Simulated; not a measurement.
**Lattice dynamics of V2CF2 monolayer**

The cell holds 5 atoms: 1 C, 2 V and 2 F. Its edges and angles: a = 2.986 Å, b = 2.986 Å, c = 33.200 Å, α = 90.0°, β = 90.0°, γ = 120.0°. Vacuum lies along c.

```
method                                                  : DFT PBE, scalar-relativistic, plane waves, PAW; PAW set soft_1
program                                                 : unnamed code
settings of one run                                     : cutoff 420 eV, 20×20×1 k-mesh, 4×4×1 q-mesh, Methfessel-Paxton occupations, smearing width 0.2 eV, PAW set soft 1
cost                                                    : 2 runs, 37 min in all on 4 threads of Arm Neoverse V2, shared host (the runs of this entry)
notes                                                   : This run has no spin polarisation, although V can carry a moment. Values taken over the cell’s volume include its vacuum. The program’s warnings: symmetry narrowed by fft grid. With no gap, or one that is small against the smearing, the frequencies hang on the k mesh and the smearing, most of all near Kohn anomalies. The phonon runs are without spin polarisation, although V often carries a moment. In a sheet or slab the interpolated bending branch near Γ is rough, since the rotational sum rule isn’t imposed. The starting cell was built on a prototype and not taken from a measurement. [rest of the remark cut]
space group (within 0.01 Å)                             : P-3m1
area per atom                                           : 1.54 Å²
electronic character                                    : no gap on this mesh
highest optical mode at the zone centre (no LO-TO term) : 759 cm⁻¹
lowest optical zone-centre mode                         : 198 cm⁻¹
lowest mode on the q mesh (acoustic modes at Γ apart)   : 83.2 cm⁻¹
highest frequency on the path or at a solved wavevector : 771 cm⁻¹
zero-point energy per atom                              : 63.8 meV
heat capacity at 300 K                                  : 19.6 J/(mol atoms K)
vibrational entropy at 300 K                            : 20.3 J/(mol atoms K)
imaginary modes on the 4×4×1 q mesh                     : none
```

The structure is a minimum as far as tested: no mode is imaginary at the 4 irreducible wavevectors of the 4×4×1 mesh, and the softest away from the acoustic zeros lies at 83 cm⁻¹. The optical modes at Γ span 198 to 759 cm⁻¹.

[Logs are printed without paths, hosts, clocks, repeated set-up lines and the standing remarks that a program may print on its own settings, such as how far it seeks lower states.]

[Hosts, paths, dates, database ids (printed as entryN), source tags and the programs' standing remarks are cut or masked in the printed files.]
